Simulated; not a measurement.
# Calculated records

```xyz
13
Lattice="6.062 0.000 0.000 3.031 5.250 0.000 0.000 0.000 26.342" Properties=species:S:1:pos:R:3 subject="Simulated STM of Pb(111)-(√3×√3)R30°-O, hcp site" method="plane-wave DFT, PBE, built-in PAW; Tersoff-Hamann images (and 3 further levels or steps)" program="unnamed code" settings_of_one_run="cutoff 420 eV, 12×12×1 k-mesh, Fermi-Dirac occupations, smearing width 0.05 eV, surface Pb(111)-(√3×√3)R30°-O, hcp site, biases (-0.05, -0.4, -1.2, 0.05, 0.4, 1.2) V, heights (3, 4.5) Å, PAW set soft 2" cost="6 runs, 7.7 min in all on 4 threads of Arm Neoverse V2, shared host (the runs of this entry)" notes="The program’s warnings: xc potential rough in thin density. Windows of 0.1 eV or less hold few states of the mesh, so their images are sensitive to sampling. The in-plane cell was held at the value typed in, not relaxed. Spin-orbit coupling is left out, which matters for the bands of elements this heavy." work_function="4.45 eV" filled_states_sample_bias_minus_0p05_v_setpoint_the_mean_density_at_3_a="corrugation 0.29 Å, highest 2.0 Å off the nearest upper atom (Pb)" filled_states_sample_bias_minus_0p05_v_setpoint_the_mean_density_at_4p5_a="corrugation 0.20 Å, highest 2.0 Å off the nearest upper atom (Pb)" filled_states_sample_bias_minus_0p4_v_setpoint_the_mean_density_at_3_a="corrugation 0.48 Å, highest over O" filled_states_sample_bias_minus_0p4_v_setpoint_the_mean_density_at_4p5_a="corrugation 0.38 Å, highest over O" filled_states_sample_bias_minus_1p2_v_setpoint_the_mean_density_at_3_a="corrugation 0.28 Å, highest over O" filled_states_sample_bias_minus_1p2_v_setpoint_the_mean_density_at_4p5_a="corrugation 0.14 Å, highest over O" empty_states_sample_bias_plus_0p05_v_setpoint_the_mean_density_at_3_a="corrugation 0.16 Å, highest 2.0 Å off the nearest upper atom (Pb)" empty_states_sample_bias_plus_0p05_v_setpoint_the_mean_density_at_4p5_a="corrugation 0.12 Å, highest 2.0 Å off the nearest upper atom (Pb)" empty_states_sample_bias_plus_0p4_v_setpoint_the_mean_density_at_3_a="corrugation 0.27 Å, highest over O" empty_states_sample_bias_plus_0p4_v_setpoint_the_mean_density_at_4p5_a="corrugation 0.20 Å, highest over O" empty_states_sample_bias_plus_1p2_v_setpoint_the_mean_density_at_3_a="corrugation 0.44 Å, highest 2.0 Å off the nearest upper atom (Pb)" empty_states_sample_bias_plus_1p2_v_setpoint_the_mean_density_at_4p5_a="corrugation 0.33 Å, highest 2.0 Å off the nearest upper atom (Pb)"
Pb    0.000    0.000    8.500
Pb    3.031    1.750    8.500
Pb    6.062    3.500    8.500
Pb    2.021    3.500   11.358
Pb    2.021    0.000   11.358
Pb    5.052    1.750   11.358
Pb    1.010    1.750   14.243
Pb    4.042    3.500   14.243
Pb    4.042    0.000   14.427
Pb    0.037    0.000   17.263
Pb    3.013    1.782   17.263
Pb    6.044    3.468   17.263
O     7.073    5.250   18.299
```

[Logs are printed without paths, hosts, clocks, repeated set-up lines and the standing remarks that a program may print on its own settings, such as how far it seeks lower states.]

[Hosts, paths, dates, database ids (printed as entryN), source tags and the programs' standing remarks are cut or masked in the printed files.]
